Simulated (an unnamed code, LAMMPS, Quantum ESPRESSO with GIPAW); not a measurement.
# NMR parameters of a model of phosphosilicate glass, P6Si7O29

Wanted: shifts and quadrupolar couplings for each kind of site, and the spectra that follow. The system is a phosphosilicate glass of 42 atoms, P6Si7O29.

## Step 1: Melt and quench

A glass has no crystal structure to start from, so one is made by melting and cooling.

7 SiO2 and 3 P2O5 are placed at random in a cube, melted at 2200 K and cooled at 20 K/ps under a pair potential with partial charges, then annealed from 600 K and put through a short minimisation. The parameters are a working set for making starting structures, not a validated force field for this composition.

The input, glass.data:

```
glass

42 atoms
3 atom types

0 8.4763 xlo xhi
0 8.4763 ylo yhi
0 8.4763 zlo zhi

Masses

1 30.974 # P
2 28.085 # Si
3 15.999 # O

Atoms # charge

1 1 3.0000 3.3220 3.1007 3.4755
2 1 3.0000 0.5009 6.2126 2.0611
3 1 3.0000 5.7018 4.2689 7.7273
4 1 3.0000 4.8257 5.4027 3.1201
5 1 3.0000 0.3905 1.6159 6.8937
6 1 3.0000 7.5234 3.7578 1.7259
7 2 2.4000 7.0748 1.8936 4.2252
8 2 2.4000 4.4472 8.3857 2.7334
9 2 2.4000 2.9496 0.0566 1.1662
10 2 2.4000 2.7797 7.3556 6.2334
11 2 2.4000 1.1422 1.3177 0.5479
12 2 2.4000 4.8876 1.9501 0.4898
13 2 2.4000 6.1175 8.3184 2.0595
14 3 -1.2000 6.1532 5.1314 1.4540
15 3 -1.2000 5.1513 7.7911 6.0666
16 3 -1.2000 1.5610 5.3062 7.1507
17 3 -1.2000 6.1440 2.2162 7.3164
18 3 -1.2000 4.2004 1.4225 5.2206
19 3 -1.2000 1.3549 0.9804 5.1855
20 3 -1.2000 4.6164 6.9978 0.5279
21 3 -1.2000 6.8066 1.0680 0.7717
22 3 -1.2000 1.2582 2.5373 2.8670
23 3 -1.2000 2.3900 3.8653 2.0264
24 3 -1.2000 7.7444 7.1968 6.4236
[... 15 lines left out ...]
40 3 -1.2000 6.2849 6.2061 0.0530
41 3 -1.2000 8.4465 4.8326 8.2302
42 3 -1.2000 6.8915 7.4063 4.0248
```

The input, in.glass:

```
units metal
atom_style charge
boundary p p p
read_data glass.data
pair_style hybrid/overlay coul/dsf 0.25 8.0 pedone 5.5
pair_coeff * * coul/dsf
pair_coeff 1 1 pedone 0 1 1 20 # P-P
pair_coeff 1 2 pedone 0 1 1 20 # P-Si
pair_coeff 1 3 pedone 0.831326 2.585833 1.80079 1 # P-O
pair_coeff 2 2 pedone 0 1 1 20 # Si-Si
pair_coeff 2 3 pedone 0.340554 2.0067 2.1 1 # Si-O
pair_coeff 3 3 pedone 0.042395 1.379316 3.618701 22 # O-O
neigh_modify every 1 delay 0 check yes one 4000
minimize 1e-6 1e-6 300 3000
reset_timestep 0
timestep 0.001
velocity all create 2200 235 mom yes rot yes
thermo_style custom step temp pe press vol density
thermo 5000
fix 1 all nvt temp 2200 2200 0.1
run 20000
unfix 1
timestep 0.002
thermo 3958
dump 1 all custom 9500 quench.dump id type xs ys zs
dump_modify 1 sort id
fix 2 all nvt temp 2200 300 0.1
run 47500
unfix 2
undump 1
thermo 2500
fix 3 all npt temp 600 300 0.1 iso 1.0 1.0 1.0
run 15000
unfix 3
fix 4 all box/relax iso 0.0
minimize 1e-10 1e-8 2000 20000
write_dump all custom final.dump id type xs ys zs modify sort id
```

Run with:

```bash
$ lmp -in in.glass -log none -nocite
```

Numbers of over 12 decimals in the logs are rounded to 6 here.

The log of the run:

```text
LAMMPS
  orthogonal box = (0 0 0) to (8.4763 8.4763 8.4763)
  42 atoms
   Step          Temp          E_pair         E_mol          TotEng         Press
         0   0             -396.62989      0             -396.62989      155715.31
       222   0             -848.37186      0             -848.37186     -71992.179
Minimization stats:
  Stopping criterion = linesearch alpha is zero
  Energy initial, next-to-last, final =
     -396.629890530788  -848.371855587316  -848.371855587316
   Step          Temp          PotEng         Press          Volume        Density
         0   2200          -848.37186     -51543.215      609.00233      2.3078676
      5000   1993.3431     -840.7694       39613.443      609.00233      2.3078676
     10000   2914.4122     -839.6379      -27397.145      609.00233      2.3078676
     15000   2447.9223     -837.52348     -7195.442       609.00233      2.3078676
     20000   2464.0724     -835.72851      8072.9305      609.00233      2.3078676
   Step          Temp          PotEng         Press          Volume        Density
     20000   2464.0724     -835.72851      8072.9305      609.00233      2.3078676
     23748   2760.893      -839.82079      32902.452      609.00233      2.3078676
     27706   1513.1892     -842.15943     -28147.9        609.00233      2.3078676
     31664   1694.2056     -843.51646     -57763.814      609.00233      2.3078676
     35622   1791.5262     -843.53888     -2583.0149      609.00233      2.3078676
     39580   1273.86       -843.81347     -3641.1257      609.00233      2.3078676
     43538   1157.7506     -845.67533     -44369.497      609.00233      2.3078676
     47496   1246.2321     -846.46283     -9831.1674      609.00233      2.3078676
     51454   1016.0121     -846.75813     -38644.272      609.00233      2.3078676
     55412   762.64882     -847.39799     -28158.887      609.00233      2.3078676
     59370   693.29227     -849.18022     -56152.615      609.00233      2.3078676
     63328   438.78502     -850.42466     -56698.74       609.00233      2.3078676
     67286   291.87278     -851.12042     -34487.16       609.00233      2.3078676
     67500   340.11501     -851.19756     -44086.517      609.00233      2.3078676
   Step          Temp          PotEng         Press          Volume        Density
     67500   340.11501     -851.19756     -44086.517      609.00233      2.3078676
     70000   470.18439     -850.28432     -9953.3852      581.52426      2.4169185
     72500   455.4321      -849.37909      7170.9791      571.55058      2.4590943
     75000   387.42963     -850.7622       20233.351      568.10025      2.4740294
     77500   417.30195     -851.17249     -14021.38       585.62309      2.4000023
     80000   329.57365     -851.71169      909.00794      567.19184      2.4779918
     82500   218.33281     -851.47179     -7002.2967      573.60501      2.4502868
WARNING: Energy due to 1 extra global DOFs will be included in minimizer energies
   Step          Temp          PotEng         Press          Volume        Density
     82500   218.33281     -851.47179     -7002.2967      573.60501      2.4502868
     82600   218.33281     -852.56529      2652.4838      570.52476      2.4635158
Minimization stats:
  Stopping criterion = energy tolerance
  Energy initial, next-to-last, final =
     -851.471794554246  -852.565289002911  -852.565289078787
```

## Step 2: Relaxing the model

NMR parameters follow bond lengths and angles closely, so the start is relaxed by DFT first. Cell and atoms are free.

This step: DFT, PBE, plane waves, PAW, scalar-relativistic, relaxation; PAW set soft_1 (unnamed code).

The input, input.yaml:

```yaml
crystal:
  lattice:
    - [8.293888003, 0.0, 0.0]
    - [0.0, 8.293888003, 0.0]
    - [0.0, 0.0, 8.293888003]
  atoms:
    - { symbol: P, position: [0.467765, 0.579994, 0.694356] }
    - { symbol: P, position: [0.885545, 0.781254, 0.075341] }
    - { symbol: P, position: [0.700524, 0.277522, 0.12749] }
    - { symbol: P, position: [0.829238, 0.571381, 0.598173] }
    - { symbol: P, position: [0.953277, 0.308954, 0.844382] }
    - { symbol: P, position: [0.194021, 0.655608, 0.243444] }
    - { symbol: Si, position: [0.944048, 0.94626, 0.707639] }
    - { symbol: Si, position: [0.246484, 0.367622, 0.46224] }
    - { symbol: Si, position: [0.323541, 0.939925, 0.674177] }
    - { symbol: Si, position: [0.273675, 0.050465, 0.330754] }
    - { symbol: Si, position: [0.892678, 0.057342, 0.347178] }
    - { symbol: Si, position: [0.47299, 0.99641, 0.017056] }
    - { symbol: Si, position: [0.536332, 0.597933, 0.056515] }
    - { symbol: O, position: [0.349049, 0.625217, 0.148629] }
    - { symbol: O, position: [0.332432, 0.253948, 0.33756] }
    - { symbol: O, position: [0.849274, 0.528884, 0.426103] }
    - { symbol: O, position: [0.597128, 0.143042, 0.053246] }
    - { symbol: O, position: [0.376396, 0.467363, 0.584388] }
    - { symbol: O, position: [0.13363, 0.27904, 0.576263] }
    - { symbol: O, position: [0.409936, 0.018836, 0.833436] }
    - { symbol: O, position: [0.781735, 0.200986, 0.274138] }
    - { symbol: O, position: [0.079233, 0.078745, 0.312147] }
    - { symbol: O, position: [0.64454, 0.59347, 0.633862] }
    - { symbol: O, position: [0.137228, 0.932271, 0.699107] }
    - { symbol: O, position: [0.36451, 0.012394, 0.502725] }
    - { symbol: O, position: [0.827194, 0.304903, 0.991618] }
    - { symbol: O, position: [0.172734, 0.507192, 0.347882] }
    - { symbol: O, position: [0.859199, 0.003826, 0.525273] }
    - { symbol: O, position: [0.106502, 0.361629, 0.919637] }
    - { symbol: O, position: [0.212427, 0.793851, 0.359698] }
    - { symbol: O, position: [0.932089, 0.137309, 0.785474] }
    - { symbol: O, position: [0.393808, 0.747081, 0.684413] }
    - { symbol: O, position: [0.845701, 0.902683, 0.210647] }
    - { symbol: O, position: [0.486704, 0.534519, 0.871996] }
    - { symbol: O, position: [0.544342, 0.811399, 0.032907] }
    - { symbol: O, position: [0.895668, 0.872304, 0.916417] }
    - { symbol: O, position: [0.908111, 0.728211, 0.644635] }
    - { symbol: O, position: [0.351129, 0.005011, 0.162297] }
    - { symbol: O, position: [0.775506, 0.639132, 0.051418] }
    - { symbol: O, position: [0.599748, 0.428258, 0.149221] }
    - { symbol: O, position: [0.053059, 0.708835, 0.130488] }
    - { symbol: O, position: [0.881619, 0.439315, 0.724144] }
  symmetry: { detect: false }
kpoints:
  mp_grid: { grid: [2, 2, 2] }
scf:
  occupations: { method: fermi_dirac, width: 0.05 }
hamiltonian:
  xc: pbe
  pseudopotentials: { kind: paw, paw: { folder: soft_1 } }
output:
  forces: true
  stress: true
relax:
  f_tol: 0.04
  max_steps: 160
  escape_saddle: false
  cell: { stress_tol: 0.4, fix: [] }
```

Run with:

```bash
$ dft run input.yaml --threads 4 --pin off --max-ram 14336MiB --backend cpu --events-out ev --progress --plain --runs-dir out
```

The log of the run:

```text
Engine: dft, aarch64-unknown-linux-gnu
Pseudopotentials: kind: paw
Pseudopotential: P, paw, valence charge 5, recommended cutoff 420 eV (normal), soft_1/P.paw
Pseudopotential: Si, paw, valence charge 4, recommended cutoff 420 eV (normal), soft_1/Si.paw
Pseudopotential: O, paw, valence charge 6, recommended cutoff 420 eV (normal), soft_1/O.paw
Functional definition: PBE
  parameter kappa = 0.804
  parameter beta = 0.066725
  exchange = pbe_x(kappa = kappa, mu = beta*pi^2/3)
  correlation = pbe_c(beta = beta)
Crystal: 42 atoms, lattice volume = 570.525 Å³
Basis set: ecut = 420 eV, 11075 PW (Γ), exchange–correlation on 120×120×120 points (8 copies of the dense FFT grid, shifted against one another)
Bands: 158, of which v1, the nominal top of the filled ones, is band 116 counted from 1 (115 counted from 0)
Symmetry: 1 space group operations
k-points: 8
Non-local potential: P, projectors of the file, l = 0: 2, l = 1: 2, l = 2: 1
Non-local potential: Si, projectors of the file, l = 0: 2, l = 1: 2, l = 2: 1
Non-local potential: O, projectors of the file, l = 0: 2, l = 1: 2, l = 2: 1
PAW form: soft (Blöchl's): semilocal exchange-correlation on the pseudo side does not see the compensation charge
PAW one-centre angular grid: P, 110 points (default); XC on 64 Gauss nodes
PAW one-centre angular grid: Si, 110 points (default); XC on 64 Gauss nodes
PAW one-centre angular grid: O, 110 points (default); XC on 64 Gauss nodes
Initial density: superposition of atomic densities (chi_scale 0.1, normalization cell, long waves kept (reshape's long-wave potential 0.16 eV rms))
Initial wavefunctions: pseudopotential atomic-orbital guess
Functional: x = pbe(κ = 0.804, μ = 0.219515), c = pbe(β = 0.066725)
SCF iter   1: F=—  HF=-25486.907751 eV  |F-HF|=—  |Δ(HF+E_count)|=         —  Δρ=1.30e-1  dr2=8.96e1  ethr=3.10e-3  ⟨swp⟩=7.0  Hψ=6563  notcnv=0  defer=117
preconditioner: auto → Resta (q_TF=auto, 2.348 Å⁻¹)  ε∞=2.8  [insulator: Δε(μ)=5.616 eV  Ē_g=17.853 eV  σ=0.050 eV  W_gap=1.00  n_scr=122 (ndim 8)  ℏωp=23.7 eV  f_vac=0.137  D(μ)=0.00/eV (n_scr^D=0)  ε∞_Penn≈2.8]
SCF iter   2: F=—  HF=-25461.748906 eV  |F-HF|=—  |Δ(HF+E_count)|=    2.52e1  Δρ=4.37e-2  dr2=5.51e0  ethr=3.10e-3  ⟨swp⟩=5.0  Hψ=3204  notcnv=0  defer=297
SCF iter   3: F=—  HF=-25460.936218 eV  |F-HF|=—  |Δ(HF+E_count)|=   8.13e-1  Δρ=2.11e-2  dr2=1.70e0  ethr=2.38e-3  ⟨swp⟩=2.0  Hψ=1502  notcnv=0  defer=299
SCF iter   4: F=—  HF=-25460.835658 eV  |F-HF|=—  |Δ(HF+E_count)|=   1.01e-1  Δρ=8.84e-3  dr2=3.53e-1  ethr=7.34e-4  ⟨swp⟩=4.0  Hψ=1775  notcnv=0  defer=299
SCF iter   5: F=—  HF=-25460.766426 eV  |F-HF|=—  |Δ(HF+E_count)|=   6.92e-2  Δρ=1.90e-3  dr2=1.96e-2  ethr=1.52e-4  ⟨swp⟩=4.1  Hψ=2304  notcnv=0  defer=291
SCF iter   6: F=—  HF=-25460.776866 eV  |F-HF|=—  |Δ(HF+E_count)|=   1.04e-2  Δρ=1.04e-3  dr2=4.89e-3  ethr=8.47e-6  ⟨swp⟩=3.1  Hψ=2075  notcnv=0  defer=291
SCF iter   7: F=—  HF=-25460.776599 eV  |F-HF|=—  |Δ(HF+E_count)|=   2.68e-4  Δρ=2.97e-4  dr2=4.89e-4  ethr=2.11e-6  ⟨swp⟩=2.0  Hψ=1720  notcnv=0  defer=291
SCF iter   8: F=—  HF=-25460.776676 eV  |F-HF|=—  |Δ(HF+E_count)|=   7.74e-5  Δρ=1.00e-4  dr2=5.16e-5  ethr=2.11e-7  ⟨swp⟩=2.9  Hψ=2099  notcnv=0  defer=291
SCF iter   9: F=—  HF=-25460.776243 eV  |F-HF|=—  |Δ(HF+E_count)|=   4.33e-4  Δρ=6.16e-5  dr2=1.70e-5  ethr=2.23e-8  ⟨swp⟩=2.9  Hψ=2039  notcnv=0  defer=291
SCF iter  10: F=—  HF=-25460.776241 eV  |F-HF|=—  |Δ(HF+E_count)|=   2.92e-6  Δρ=1.48e-5  dr2=1.13e-6  ethr=7.31e-9  ⟨swp⟩=2.4  Hψ=1730  notcnv=0  defer=291
SCF iter  11: F=—  HF=-25460.776241 eV  |F-HF|=—  |Δ(HF+E_count)|=   1.70e-7  Δρ=6.69e-6  dr2=2.36e-7  ethr=4.88e-10  ⟨swp⟩=3.4  Hψ=2267  notcnv=0  defer=291
SCF iter  12: F=-25460.776241 eV  HF=-25460.776241 eV  |F-HF|=3.48e-8  |Δ(HF+E_count)|=   1.26e-8  Δρ=3.70e-6  dr2=6.54e-8  ethr=4.31e-11  ⟨swp⟩=6.0  Hψ=4367  notcnv=0
[...]
SCF converged after 5 iterations
Free energy (F): -25465.944561 eV
Harris-Foulkes:  -25465.944561 eV  (|F-HF|=2.11e-9)
Internal energy: -25465.944561 eV  (E = F + TS)
E sigma→0 (E₀):  -25465.944561 eV
Fermi energy:    5.075615 eV
--- Per-component energies (eV) ---
  E_band       = -1204.118898
  E_kinetic    = 5740.714593
  E_local      = -16243.455224  (includes V_loc(G=0)·N_el)
  E_nonlocal   = 1841.473723
  E_hartree    = 6087.596393
  E_xc         = -2925.849615
  E_vxc        = -3373.105732  (∫ρ·V_xc dr)
  E_paw        = -11671.655566  (= ΣΔE_a)
  E_vpaw       = -1344.966225  (= ΣTr[D̂ρ^β])
  E_aug_tail   = 0.023334  (compensation charges beyond the density's cutoff)
  E_ewald      = -8294.792199
  E_smearing   = -0.000000  (= −TS)
  E_closure    = -0.000000  (closes the sum)
  Σ components = -25465.944561   (vs F -25465.944561, Δ=0.00e0)
--- Forces (eV/Å), atoms counted from 1 ---
  atom   1  P     -0.00938757     0.00428281     0.00325902
  atom   2  P     -0.00331869     0.00496273     0.01247609
  atom   3  P      0.00858305    -0.00045353    -0.00628160
  atom   4  P      0.00528753     0.00190508    -0.00033755
  atom   5  P      0.00735718     0.00192393     0.00154692
  atom   6  P      0.00758846     0.01100225     0.01080765
  atom   7  Si     0.01171144    -0.00233743    -0.00788398
  atom   8  Si     0.01876280     0.01565544    -0.01320442
  atom   9  Si     0.00412664    -0.00632417    -0.01889076
  atom  10  Si     0.01009060    -0.00855431    -0.00367084
  atom  11  Si    -0.00267613    -0.01152303     0.00110422
  atom  12  Si    -0.01304803     0.00462715    -0.00529264
  atom  13  Si    -0.01597985     0.00245793    -0.01126749
  atom  14  O      0.02525318    -0.00201262    -0.01235319
[...]
atom  38  O     -0.00607610    -0.00472555     0.01873844
  atom  39  O      0.00991245    -0.00540951    -0.00064096
  atom  40  O     -0.00318279     0.00767550     0.00320066
  atom  41  O      0.01007021    -0.00901099     0.00329459
  atom  42  O     -0.00276429    -0.00375632     0.00260158
  max |Σ_I F_I| component: 2.47e-5 eV/Å
--- Stress (GPa, compression-positive) ---
        0.209139       0.077422      -0.183701
        0.077421      -0.130307       0.024189
       -0.183703       0.024188      -0.126126
  P = ⅓ Tr σ = -0.0158 GPa (-0.158 kbar)
--- Relaxed structure (35 steps of the walk, 32 accepted, 1 SCFs on fresh bases) ---
  F+E_penalty+E_count = -25465.94456085 eV   max|allowed force component| = 2.525e-2 eV/Å   (the final SCF, on the basis selected at the relaxed cell)
  cell:  # Å, volume = 555.4990 Å³
    - [8.487889, 0.151617, -0.293661]
    - [0.151617, 8.099004, 0.095410]
    - [-0.293661, 0.095410, 8.094870]
  atoms:
    - { symbol: P, position: [0.486320, 0.570062, 0.686261] }
    - { symbol: P, position: [0.886779, 0.775698, 0.078306] }
    - { symbol: P, position: [0.698276, 0.276204, 0.131949] }
    - { symbol: P, position: [0.832039, 0.573877, 0.601767] }
    - { symbol: P, position: [1.040342, 0.305256, 0.754384] }
    - { symbol: P, position: [0.212054, 0.673638, 0.227135] }
    - { symbol: Si, position: [0.952058, 0.922013, 0.727473] }
    - { symbol: Si, position: [0.248020, 0.380748, 0.471715] }
    - { symbol: Si, position: [0.308836, 0.911426, 0.673239] }
    - { symbol: Si, position: [0.244535, 0.064795, 0.316048] }
    - { symbol: Si, position: [0.882760, 0.039565, 0.353112] }
    - { symbol: Si, position: [0.456397, 1.005395, 0.024427] }
    - { symbol: Si, position: [0.554932, 0.621088, 0.070039] }
    - { symbol: O, position: [0.347399, 0.613257, 0.127257] }
    - { symbol: O, position: [0.307313, 0.262685, 0.334339] }
    - { symbol: O, position: [0.877742, 0.572900, 0.430873] }
    - { symbol: O, position: [0.580708, 0.156117, 0.037211] }
    - { symbol: O, position: [0.387253, 0.427597, 0.619870] }
    - { symbol: O, position: [0.106135, 0.310539, 0.573214] }
    - { symbol: O, position: [0.403858, -0.00677503, 0.828099] }
    - { symbol: O, position: [0.737755, 0.180171, 0.307084] }
    - { symbol: O, position: [0.051677, 0.103137, 0.310745] }
    - { symbol: O, position: [0.639276, 0.556227, 0.594087] }
    - { symbol: O, position: [0.135747, 0.853432, 0.714130] }
    - { symbol: O, position: [0.321796, 0.024896, 0.511816] }
    - { symbol: O, position: [0.837851, 0.306235, 1.041119] }
    - { symbol: O, position: [0.189055, 0.553783, 0.374820] }
[...]
- { symbol: O, position: [0.309063, 0.050381, 0.128426] }
    - { symbol: O, position: [0.763346, 0.646021, 0.048235] }
    - { symbol: O, position: [0.593142, 0.436972, 0.173416] }
    - { symbol: O, position: [0.052404, 0.673188, 0.107025] }
    - { symbol: O, position: [0.874735, 0.411490, 0.713353] }
```

Elapsed: 8 min, on 4 threads of Arm Neoverse V1, shared host; peak memory 2.1 GiB; 31 min of CPU time.

Step by step (22 of 36):

```csv
step,energy less that of the first step (eV),largest force component (eV/Å),pressure (GPa),volume (Å³)
1,0.0000,4.5106,1.38,570.52
3,-2.9499,1.1577,0.25,567.90
4,-3.4660,0.7048,0.36,558.63
6,-3.7413,0.2443,0.15,557.76
8,-3.8503,0.3538,-0.12,554.43
9,-3.8687,0.1883,0.12,551.50
11,-3.8887,0.0955,-0.05,553.18
13,-3.9046,0.3470,0.03,550.00
14,-3.9347,0.3477,-0.15,547.76
16,-3.9506,2.1264,0.33,539.41
18,-4.3845,0.8286,0.09,544.30
19,-4.6107,0.3623,-0.09,548.63
21,-4.9564,0.6621,0.37,549.22
23,-5.0574,0.3627,0.19,553.16
24,-5.0164,0.4468,-0.27,555.93
26,-5.1107,0.0820,0.03,554.43
28,-5.1268,0.1248,0.07,553.92
29,-5.1226,0.2493,-0.01,557.32
31,-5.1457,0.1277,-0.03,556.55
33,-5.1511,0.0476,0.06,555.69
34,-5.1530,0.0489,0.03,555.23
36*,-5.1683,0.0253,-0.02,555.50
```

Relaxation steps marked * repeat the geometry before them on a plane-wave basis chosen anew for their cell, so energy and pressure can jump there. Other such steps can lie between the rows shown. Relaxation steps 16, 24, 32 were tried and not accepted.

```csv
cell as run,before,after,change
a (Å),8.294,8.494,+2.4 %
b (Å),8.294,8.101,-2.3 %
c (Å),8.294,8.101,-2.3 %
α (°),90.00,88.69,-1.5 %
β (°),90.00,94.05,+4.5 %
γ (°),90.00,87.93,-2.3 %
volume (Å³/atom),13.58,13.23,-2.6 %
```

The atoms that moved most (Å, as changes of fractional coordinates times the final cell):

```csv
atom,dx,dy,dz,length
P5,0.765,-0.025,-0.754,1.075
O37,-0.388,-0.046,0.554,0.678
O24,-0.029,-0.637,0.115,0.648
O38,-0.340,0.358,-0.257,0.557
O30,0.089,0.355,-0.417,0.555
O29,0.368,0.124,-0.329,0.509
O21,-0.386,-0.172,0.278,0.506
O31,0.482,-0.078,-0.079,0.495
```

[end of part 1 of 3]

[Banner, clock, file and message-heading lines were taken out of the pw.x and gipaw.x logs.]

[Logs are printed without paths, hosts, clocks, repeated set-up lines and the standing remarks that a program may print on its own settings, such as how far it seeks lower states.]

[Hosts, paths, dates, database ids (printed as entryN), source tags and the programs' standing remarks are cut or masked in the printed files.]

[Where a shifted k mesh is named, it is that of the shielding runs; field gradients and relaxations by the unnamed code can have run on the unshifted mesh.]

[This study's Quantum ESPRESSO runs used a patched development version (8.0dev).]
